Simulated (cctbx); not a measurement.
# Interatomic vectors of Be2Al4CN3

Space group Pmmn (no. 59, origin choice 1), a = 6.2290 Å, b = 6.8670 Å, c = 5.3460 Å, α = 90.00°, β = 90.00°, γ = 90.00°, content Al8 N6 C2 Be4.

The data are simulated with cctbx, not measured: Cu Kα, λ = 1.54184 Å, to d = 0.83 Å, 50 % of the full sphere, strongest reflection 40000 counts, noise from counting, a 2 % proportional error and a noise floor of 15 counts (s.d.); no absorption.

Patterson synthesis from sharpened amplitudes, origin scaled to 1000:

```text
Patterson group P m m m
      u       v       w   height  length (A)
  0.000   0.000   0.000   1000.0     0.00
  0.250   0.000   0.500    935.7     3.09
  0.500   0.000   0.000    935.1     3.11
  0.000   0.500   0.000    699.1     3.43
  0.251   0.500   0.500    682.6     4.62
  0.500   0.500   0.000    681.9     4.64
  0.500   0.500   0.358    228.4     5.02
  0.000   0.500   0.359    226.9     3.93
  0.249   0.500   0.140    217.8     3.84
  0.500   0.000   0.321    200.6     3.56
  0.250   0.000   0.177    198.4     1.82
  0.000   0.000   0.322    194.6     1.72
  0.176   0.059   0.000    102.9     1.17
  0.323   0.059   0.000    101.2     2.05
```

**Question.** Which atom pairs make the peaks, and where is the heaviest atom?

A peak at u stands for all pairs with xi − xj = u, with weight Σ ZiZj against Σ Z² = 1782 at the origin. Peak heights follow these weights only roughly, since form factors, motion and series ripples differ, all vectors within 0.55 Å of a peak are counted as merged into it though the farther ones add only part of their weight, and F(000) is left out, which lowers the whole map:

| u | v | w | shortest length (Å) | height | 1000 ΣZiZj/ΣZ² | pairs in the cell |
| --- | --- | --- | --- | --- | --- | --- |
| 0.250 | 0.000 | 0.500 | 3.09 | 936 | 963 | 8 × Al–Al, 4 × N–N, 4 × N–C |
| 0.500 | 0.000 | 0.000 | 3.11 | 935 | 963 | 8 × Al–Al, 4 × N–N, 4 × N–C |
| 0.000 | 0.500 | 0.000 | 3.43 | 699 | 759 | 8 × Al–Al |
| 0.251 | 0.500 | 0.500 | 4.62 | 683 | 759 | 8 × Al–Al |
| 0.500 | 0.500 | 0.000 | 4.64 | 682 | 759 | 8 × Al–Al |
| 0.500 | 0.500 | 0.358 | 5.02 | 228 | 515 | 6 × Al–N, 2 × Al–C, 3 × N–N, 1 × C–C, 2 × Be–Be |
| 0.000 | 0.500 | 0.359 | 3.93 | 227 | 496 | 6 × Al–N, 2 × Al–C, 2 × N–N, 2 × N–C |
| 0.249 | 0.500 | 0.140 | 3.84 | 218 | 496 | 6 × Al–N, 2 × Al–C, 2 × N–N, 2 × N–C |
| 0.500 | 0.000 | 0.321 | 3.56 | 201 | 394 | 6 × Al–N, 2 × Al–C |
| 0.250 | 0.000 | 0.177 | 1.82 | 198 | 394 | 6 × Al–N, 2 × Al–C |

The table stops at ten peaks or at a height of 45, below which ripples compete. In the model behind the data Al, the heaviest element, has 3 independent sites: (0.7531, 0, 0.0180), (1/2, 1/2, 0.4923) and (1/2, 0, 0.5288), up to an allowed shift of origin; the Al–Al vectors are differences of these positions and their symmetry mates. The whole model:

```
atom  mult.       x       y       z  Ueq (Å²)
 Al1      4  0.7531       0  0.0180    0.0231
 Al2      2     1/2     1/2  0.4923    0.0227
 Al3      2     1/2       0  0.5288    0.0249
  N1      4  0.2433     1/2  0.6636    0.0298
  N2      2       0       0  0.8408    0.0316
  C1      2       0     1/2  0.1401    0.0331
 Be1      4       0  0.3092  0.8248    0.0268
```

This is a model crystal, built by substitution and not relaxed, with assumed displacement parameters.

Cost of the run (cctbx, Patterson map, Be2Al4CN3): 0.23 s of wall time on 1 thread of Arm Neoverse V2, shared host.

[Logs are printed without paths, hosts, clocks, repeated set-up lines and the standing remarks that a program may print on its own settings, such as how far it seeks lower states.]
